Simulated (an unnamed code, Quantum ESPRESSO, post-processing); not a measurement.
# Screening and band shifts of 1T-BiTeBr, 1 layer, part 5 of 6

Wanted: polarisability and gap of 1T-BiTeBr, 1 layer against a perpendicular field.

Quantum ESPRESSO 7.5; plane-wave DFT, PBE, GBRV ultrasoft pseudopotentials; geometry and cross-check by the unnamed code with PAW datasets.

So far. Step 11 (Self-consistent run: field 0.3 V/Å): The dipole goes from 0.0710 to 0.2211 e Å, 0.5002 e Å per V/Å. Step 12 (Potential by pp.x): The slope in the vacuum is 0.300 eV/Å for an applied 0.30 V/Å, as it should be.

## 13. Bands along a path: field 0.3 V/Å

f3.bands.in

```
&control
  prefix = 'f3.bands'
  outdir = './out'
  pseudo_dir = './pseudo'
  calculation = 'bands'
  tefield = .true.
  dipfield = .true.
/
&system
  ibrav = 0
  nat = 3
  ntyp = 3
  ecutwfc = 40
  ecutrho = 200
  occupations = 'smearing'
  smearing = 'fd'
  degauss = 0.004
  edir = 3
  emaxpos = 0.97
  eopreg = 0.04
  eamp = 0.00583407
  nbnd = 20
/
&electrons
  conv_thr = 1e-07
  mixing_beta = 0.4
  electron_maxstep = 120
  mixing_mode = 'local-TF'
/
ATOMIC_SPECIES
  Br  79.9040  br_pbe_v1.4.uspp.F.UPF
  Bi  208.9804  bi_pbe_v1.uspp.F.UPF
  Te  127.6000  te_pbe_v1.uspp.F.UPF
CELL_PARAMETERS angstrom
  4.34695103875185 0.00000000000000 -0.00000000000000
  -2.17347551937593 3.76457002856626 -0.00000000000000
  -0.00000000000000 -0.00000000000000 20.11082310010000
ATOMIC_POSITIONS crystal
  Br  0.666666666667 0.333333333333 0.409324914562
  Bi  0.000000000000 -0.000000000000 0.499624235089
  Te  0.333333333333 0.666666666667 0.586511712049
K_POINTS crystal_b
4
  0.0000000000 0.0000000000 0.0000000000 14
  0.5000000000 0.0000000000 0.0000000000 14
  0.3333333333 0.3333333333 0.0000000000 14
  0.0000000000 0.0000000000 0.0000000000 1
```

The run is started by

```bash
$ cp -r out/f3.save out/f3.bands.save
$ cp out/f3.xml out/f3.bands.xml
$ OMP_NUM_THREADS=1 mpirun -n 4 pw.x -nk 4 -in f3.bands.in > f3.bands.out
```

Numbers of over 12 decimals in the logs are rounded to 6 here.

What it wrote:

```text
[banner, memory and clock lines left out]
Program PWSCF v.7.5 starts
[citation notice left out]

[...]
bravais-lattice index     =            0
     lattice parameter (alat)  =       8.2145  a.u.
     unit-cell volume          =    2220.8876 (a.u.)^3
     number of atoms/cell      =            3
     number of atomic types    =            3
     number of electrons       =        28.00
     number of Kohn-Sham states=           20
     kinetic-energy cutoff     =      40.0000  Ry
     charge density cutoff     =     200.0000  Ry
     Exchange-correlation= SLA  PW   PBE  PBE
                           (   1   4   3   4   0   0   0)

[...]
PseudoPot. # 1 for Br read from file:
     ./pseudo/br_pbe_v1.4.uspp.F.UPF
     Pseudo is Ultrasoft + core correction, Zval =  7.0
     Generated by new atomic code, or converted to UPF format
     Using radial grid of  879 points,  6 beta functions with:
                l(1) =   0
                l(2) =   0
                l(3) =   1
                l(4) =   1
                l(5) =   2
                l(6) =   2
     Q(r) pseudized with  8 coefficients,  rinner =    1.100   1.100   1.100
                                                       1.100   1.100

     PseudoPot. # 2 for Bi read from file:
     ./pseudo/bi_pbe_v1.uspp.F.UPF
     Pseudo is Ultrasoft + core correction, Zval = 15.0
     Generated by new atomic code, or converted to UPF format
     Using radial grid of  899 points,  6 beta functions with:
                l(1) =   0
                l(2) =   0
                l(3) =   1
                l(4) =   1
                l(5) =   2
                l(6) =   2
     Q(r) pseudized with  6 coefficients,  rinner =    1.000   1.000   1.000
                                                       1.000   1.000

     PseudoPot. # 3 for Te read from file:
     ./pseudo/te_pbe_v1.uspp.F.UPF
     Pseudo is Ultrasoft + core correction, Zval =  6.0
     Generated by new atomic code, or converted to UPF format
     Using radial grid of  891 points,  5 beta functions with:
                l(1) =   0
                l(2) =   0
                l(3) =   1
                l(4) =   1
                l(5) =   2
     Q(r) pseudized with  6 coefficients,  rinner =    1.800   1.800   1.800
                                                       1.800   1.800

     atomic species   valence    mass     pseudopotential
     Br                7.00    79.90400     Br( 1.00)
     Bi               15.00   208.98040     Bi( 1.00)
     Te                6.00   127.60000     Te( 1.00)

     No symmetry found

[...]
number of k points=    43  Fermi-Dirac smearing, width (Ry)=  0.0040
[...]
Dense  grid:   106101 G-vectors     FFT dimensions: (  40,  40, 180)

     Smooth grid:    76113 G-vectors     FFT dimensions: (  36,  36, 160)

     Check: negative core charge=   -0.000003

     The potential is recalculated from file :
     ./out/f3.bands.save/charge-density

     negative rho (up, down):  4.626E-02 0.000E+00

     Adding external electric field

     Computed dipole along edir(3) :
        Dipole                0.4177 Ry au,          1.0618 Debye
        Dipole field          0.0024 Ry au,

        E field amplitude [Ha a.u.]:  5.8341E-03
        Potential amp.        0.2532 Ry
        Total length         36.4838 bohr

     Starting wfcs are   17 randomized atomic wfcs +    3 random wfcs

     Band Structure Calculation
     Davidson diagonalization with overlap

     ethr =  3.57E-10,  avg # of iterations = 53.3

     End of band structure calculation

          k = 0.0000 0.0000 0.0000 (  9527 PWs)   bands (ev):

   -24.8794 -24.8794 -24.8753 -24.8688 -24.8688 -16.5662 -14.0232 -10.4697
    -4.2080  -4.0757  -4.0757  -2.8737  -2.7669  -2.7669  -0.9578   0.0468
     0.0468   2.4363   3.2767   3.3361

          k = 0.0357 0.0206 0.0000 (  9491 PWs)   bands (ev):

   -24.8794 -24.8792 -24.8752 -24.8689 -24.8688 -16.5621 -14.0152 -10.4780
    -4.2442  -4.0882  -4.0871  -2.9632  -2.7771  -2.7238  -0.8765   0.0352
     0.0681   2.4517   3.3063   3.3442

[...]
```

Numbers from this step:

- valence top, on the run's zero: -2.552 eV
- conduction bottom, on the run's zero: -0.9578 eV
- gap by band count: 1.595 eV

Band numbers count within the set of bands kept for display. The electronic bands at the labelled points (eV, zero at the highest filled level of the SCF mesh; v1 is the highest filled band, c1 the lowest empty one):

```
  point     v4     v3     v2     v1    c1    c2    c3    c4
      Γ  -1.49  -0.29  -0.19  -0.19  1.62  2.63  2.63  5.02
halfway  -1.95  -1.03  -0.49  -0.19  2.31  3.26  3.57  5.67
      M  -2.32  -1.10  -0.71  -0.71  2.59  3.57  3.73  5.53
halfway  -2.48  -1.14  -0.89  -0.44  3.21  3.32  3.88  6.00
      K  -2.89  -1.21  -0.84  -0.40  3.07  3.85  4.02  7.20
halfway  -1.87  -1.04  -0.80  -0.07  2.81  3.07  3.66  5.89
      Γ  -1.49  -0.29  -0.19  -0.19  1.62  2.63  2.63  5.02
```

Upper empty bands that drop with the field can be states of the vacuum, held by the sawtooth; they depend on the cell's width.

Along this path the valence top lies between K and Γ and the conduction bottom at Γ.

## 14. Density by pp.x

plot_num = 0 writes the valence density.

f0.rho.in

```
&inputpp
  prefix = 'f0'
  outdir = './out'
  filplot = 'f0.rho.dat'
  plot_num = 0
/
```

The run is started by

```bash
$ OMP_NUM_THREADS=1 mpirun -n 4 pp.x -in f0.rho.in > f0.rho.out
```

What it wrote:

```text
[banner, memory and clock lines left out]
Program POST-PROC v.7.5 starts

          URL

     ./out/f0.save/

     IMPORTANT: XC functional enforced from input :
     Exchange-correlation= PBE
                           (   1   4   3   4   0   0   0)
     Any further DFT definition will be discarded
     Please, verify this is what you really want

     Check: negative core charge=   -0.000003

     negative rho (up, down):  4.623E-02 0.000E+00

     Adding external electric field

     Computed dipole along edir(3) :
        Dipole                0.1342 Ry au,          0.3410 Debye
        Dipole field          0.0008 Ry au,

        Potential amp.       -0.0554 Ry
        Total length         36.4838 bohr

     Calling punch_plot, plot_num =   0
     Writing data to file  f0.rho.dat
     Message from routine chdens:
     namelist plot not found or invalid, exiting
```

This step gave:

| Quantity | Value |
| --- | --- |
| electrons by integration | 28.00 e |

Mean over planes. Table of valence density, planar mean by z:

```
z (Å)  valence density, planar mean (e/Å³)
  4.5                               1.4e-5
  5.0                               7.1e-5
  5.5                               3.4e-4
  6.0                              0.00164
  6.5                              0.00803
  7.0                               0.0394
  7.5                                0.154
  8.0                                0.243
  8.5                                0.257
  9.0                                0.234
  9.5                                0.408
 10.0                                0.661
 10.5                                0.532
 11.0                                0.247
 11.5                                0.198
 12.0                                0.173
 12.5                                0.143
 13.0                               0.0604
 13.5                               0.0165
 14.0                              0.00409
 14.5                              0.00100
 15.0                               2.5e-4
 15.5                               6.3e-5
```

Valence density in the ca plane at fractional y = 0.333, with atoms of Br within 0.2 Å of it. It is the smooth field of the valence electrons, not physical close to the nuclei.

Values in e/Å³, 6 rows by 16 columns, each cell a mean:
```
0.0 0.0 0.0 0.0 0.2 0.6 0.3 0.1 0.1 0.1 0.0 0.0 0.0 0.0 0.0 0.0
0.0 0.0 0.0 0.0 0.6 1.1 0.6 0.0 0.0 0.0 0.0 0.0 0.0 0.0 0.0 0.0
0.0 0.0 0.0 0.0 0.5 0.9 0.5 0.1 0.0 0.0 0.0 0.0 0.0 0.0 0.0 0.0
0.0 0.0 0.0 0.0 0.1 0.3 0.2 0.1 0.1 0.1 0.0 0.0 0.0 0.0 0.0 0.0
0.0 0.0 0.0 0.0 0.0 0.0 0.1 0.2 0.3 0.2 0.0 0.0 0.0 0.0 0.0 0.0
0.0 0.0 0.0 0.0 0.0 0.1 0.1 0.2 0.2 0.2 0.0 0.0 0.0 0.0 0.0 0.0
```
Columns run along c (16.0 Å, from fractional 0.15 to 0.94 of the cell), rows up along a (4.3 Å). Atoms in or near the plane, at fractional coordinates: Br at (0.41, 0.67).

The density integrates to 28.000 electrons, as the 28 of the input ask.

## 15. Valence density

f2.rho.in

```
&inputpp
  prefix = 'f2'
  outdir = './out'
  filplot = 'f2.rho.dat'
  plot_num = 0
/
```

The run is started by

```bash
$ OMP_NUM_THREADS=1 mpirun -n 4 pp.x -in f2.rho.in > f2.rho.out
```

## 16. Charge moved by a field of 0.2 V/Å

Read from the output:

```
largest charge moved across a plane : 0.001130 e/Å²
dipole step                         : -1.107 eV
```

Table of planar mean by z:

```
z (Å)  planar mean (e/Å³)
  2.5              2.3e-8
  3.0              8.3e-8
  3.5              2.8e-7
  4.0              9.6e-7
  4.5              3.3e-6
  5.0              1.1e-5
  5.5              3.5e-5
  6.0              1.0e-4
  6.5              2.7e-4
  7.0              5.6e-4
  7.5              6.0e-4
  8.0              2.9e-4
  8.5              1.4e-4
  9.0              1.6e-5
  9.5             -3.3e-5
 10.0              1.1e-4
 10.5              1.3e-4
 11.0             -3.0e-5
 11.5             -1.1e-4
 12.0             -2.3e-4
 12.5             -4.5e-4
 13.0             -6.6e-4
 13.5             -4.4e-4
 14.0             -2.1e-4
 14.5             -8.2e-5
 15.0             -3.0e-5
 15.5             -1.0e-5
 16.0             -3.3e-6
 16.5             -1.0e-6
 17.0             -3.2e-7
 17.5             -1.0e-7
 18.0             -3.1e-8
```

The running integral, electrons below z by z:

```
z (Å)  running integral, electrons below z (e/Å²)
    3                                      3.7e-8
    4                                      4.4e-7
    5                                      5.2e-6
    6                                      5.3e-5
    7                                      3.7e-4
    8                                      8.8e-4
    9                                     0.00102
   10                                     0.00103
   11                                     0.00113
   12                                      9.9e-4
   13                                      5.1e-4
   14                                      9.6e-5
   15                                      1.2e-5
   16                                      1.3e-6
   17                                      1.2e-7
   18                                      1.1e-8
```

## 17. Polarisability from the dipole between 0 and 0.1 V/A

Read from the output:

```
change of slope in the vacuum : 0.09999 eV/Å
polarisability a cell         : 7.214 Å³
sheet polarisability 4πα/A    : 5.540 Å
```

Change of the potential energy, second field less first against z:

```
z (Å)  change of the potential energy, second field less first (eV)
    0                                                        -0.384
    1                                                        -0.648
    2                                                        -0.548
    3                                                        -0.448
    4                                                        -0.348
    5                                                        -0.249
    6                                                        -0.150
    7                                                       -0.0639
    8                                                       -0.0211
    9                                                      -0.00848
   10                                                       -3.8e-4
   11                                                        9.1e-4
   12                                                       0.00324
   13                                                        0.0290
   14                                                         0.103
   15                                                         0.198
   16                                                         0.298
   17                                                         0.398
   18                                                         0.498
   19                                                         0.598
```

## 18. Dipole against field

Table of dipole along the normal, dipole moment by applied field:

```
applied field (V/Å)  dipole along the normal, dipole moment (e·Å)
              0.000                                        0.0710
              0.100                                         0.121
              0.200                                         0.171
              0.300                                         0.221
```

## 19. The same in the unnamed code: field 0.1 V/Å

As a check, the same structure is run in the unnamed code.

Level of this step: plane-wave DFT, PBE, unnamed-code PAW (unnamed code).

input.yaml

```yaml
crystal:
  lattice:
    - [4.3469510388, 0.0, 0.0]
    - [-2.1734755194, 3.7645700286, 0.0]
    - [0.0, 0.0, 20.1108231001]
  atoms:
    - { symbol: Br, position: [0.6666666667, 0.3333333333, 0.4093249146] }
    - { symbol: Bi, position: [0.0, 0.0, 0.4996242351] }
    - { symbol: Te, position: [0.3333333333, 0.6666666667, 0.586511712] }
kpoints:
  mp_grid: { grid: [6, 6, 1] }
hamiltonian:
  xc: pbe
scf:
  occupations: { method: fermi_dirac, width: 0.054 }
  convergence: { dr2_threshold: 1.0e-09 }
efield:
  axis: 3
  dipole_correction: true
  ramp_position: 0.97
  ramp_width: 0.04
  amplitude: 0.1
output:
  write_potential: true
  write_density: true
  volumetric_format: npy
```

The run is started by

```bash
$ dft run input.yaml --threads 4 --pin off --max-ram 8192MiB --backend cpu --events-out ev --progress --plain --runs-dir out
```

What it wrote:

```text
[...]
Crystal: 3 atoms, lattice volume = 329.102 Å³
Basis set: ecut = 420 eV, 6505 PW (Γ)
Bands: 23, of which v1, the nominal top of the filled ones, is band 19 counted from 1 (18 counted from 0)
Symmetry: 6 space group operations
[...]
k-points: 7 of 36 (time reversal used)
[...]
SCF iter   1: F=—  HF=-22161.538868 eV  |F-HF|=—  |Δ(HF+E_count)|=         —  Δρ=1.28e-2  dr2=1.44e0  ethr=3.10e-3  p=0.051 e·Å  D=2.79e-2 V/Å  ΔV_dip=-0.56 eV  dr2_dipole=9.69e-3  V_vac-E_F(+/−)=5.74/4.45 eV  ⟨swp⟩=8.0  Hψ=937  notcnv=0
[...]
SCF iter  11: F=-22161.190489 eV  HF=-22161.190489 eV  |F-HF|=7.28e-11  |Δ(HF+E_count)|=   1.56e-9  Δρ=1.66e-7  dr2=1.09e-10  ethr=2.63e-12  p=0.121 e·Å  D=6.63e-2 V/Å  ΔV_dip=-1.33 eV  dr2_dipole=5.14e-13  V_vac-E_F(+/−)=5.53/5.01 eV  ⟨swp⟩=4.0  Hψ=416  notcnv=0
SCF 1 converged in 11 iterations: F = -22161.190489 eV  dr2 = 1.09e-10
[...]
SCF converged after 11 iterations
Free energy (F): -22161.190489 eV
[...]
Internal energy: -22161.190489 eV  (E = F + TS)
E sigma→0 (E₀):  -22161.190489 eV
Entropy (-TS):   -0.000000 eV (-0.000 meV/atom)
Fermi energy:    -1.493839 eV
Dipole field:    D = 0.066323 V/Å  (p = 0.120624 e·Å, saw-weighted, corrected)
Work function:   not extracted (applied field tilts the vacuum); planar V_es + V_field profile in the machine report
[...]
--- Band table (eV; the first three rows and the last of 7) ---
  k-point 0: bands = [... 15 lower, -3.8316, -2.6800, -2.5505, -2.5505, -0.7316, 0.2601, 0.2601, 3.1557]
  k-point 1: bands = [... 15 lower, -4.0722, -3.3204, -2.7195, -2.3682, -0.1697, 0.6242, 0.6757, 3.4608]
  k-point 2: bands = [... 15 lower, -4.4884, -3.3760, -2.9635, -2.8429, 0.1094, 1.0779, 1.3825, 3.4233]
  k-point 6: bands = [... 15 lower, -5.2341, -3.5512, -3.2108, -2.7480, 0.7135, 1.4825, 1.6547, 4.8170]
```

It took 2.1 s on 4 threads; peak memory 0.52 GiB.

This step gave:

* free energy: -22161.1905 eV
* Fermi energy: -1.494 eV
* gap by band count: 1.637 eV
* dipole along the normal: 0.1206 e·Å

At 0.1 V/Å the unnamed code's dipole is 0.1206 e Å against 0.1211 from pw.x.

## 20. Cross-check with the unnamed code: field -0.1 V/Å

input.yaml is the input of step 19 with these lines changed:

```diff
@@ -21,3 +21,3 @@
   ramp_width: 0.04
-  amplitude: 0.1
+  amplitude: -0.1
 output:
```

What it wrote:

```text
[...]
Crystal: 3 atoms, lattice volume = 329.102 Å³
Basis set: ecut = 420 eV, 6505 PW (Γ)
Bands: 23, of which v1, the nominal top of the filled ones, is band 19 counted from 1 (18 counted from 0)
Symmetry: 6 space group operations
[...]
k-points: 7 of 36 (time reversal used)
[...]
--- Band table (eV; the first three rows and the last of 7) ---
  k-point 0: bands = [... 15 lower, -3.8627, -2.7641, -2.6142, -2.6142, -0.7856, 0.2000, 0.2000, 2.6898]
  k-point 1: bands = [... 15 lower, -4.1078, -3.3829, -2.7786, -2.4320, -0.2279, 0.5636, 0.6117, 2.9914]
  k-point 2: bands = [... 15 lower, -4.5295, -3.4252, -3.0170, -2.9049, 0.0487, 1.0164, 1.3129, 3.3128]
  k-point 6: bands = [... 15 lower, -5.2790, -3.5895, -3.2717, -2.7994, 0.6496, 1.4139, 1.5900, 4.6883]
[key lines of the parts left out:]
SCF converged after 10 iterations
Free energy (F): -22161.176380 eV
Fermi energy:    -1.552247 eV
Dipole field:    D = 0.011236 V/Å  (p = 0.020435 e·Å, saw-weighted, corrected)
```

The job ended after 2.1 s (4 threads; peak memory 0.51 GiB; 7.7 s of CPU time).

This step gave:

- free energy: -22161.1764 eV
- Fermi energy: -1.552 eV
- gap by band count: 1.646 eV
- dipole along the normal: 0.02044 e·Å

## 21. Dipole against field, the unnamed code

Dipole along the normal, dipole moment against applied field:

```
applied field (V/Å)  dipole along the normal, dipole moment (e·Å)
            -0.1000                                        0.0204
             0.0000                                        0.0706
             0.1000                                         0.121
```

(Continued in part 6 of 6.)

[Logs are printed without paths, hosts, clocks, repeated set-up lines and the standing remarks that a program may print on its own settings, such as how far it seeks lower states.]

[Hosts, paths, dates, database ids (printed as entryN), source tags and the programs' standing remarks are cut or masked in the printed files.]

[Maps of the electrostatic potential energy from the unnamed code leave out the sawtooth potential of an applied field or a dipole correction, so their vacuum need not be flat; planar profiles and work functions include it.]
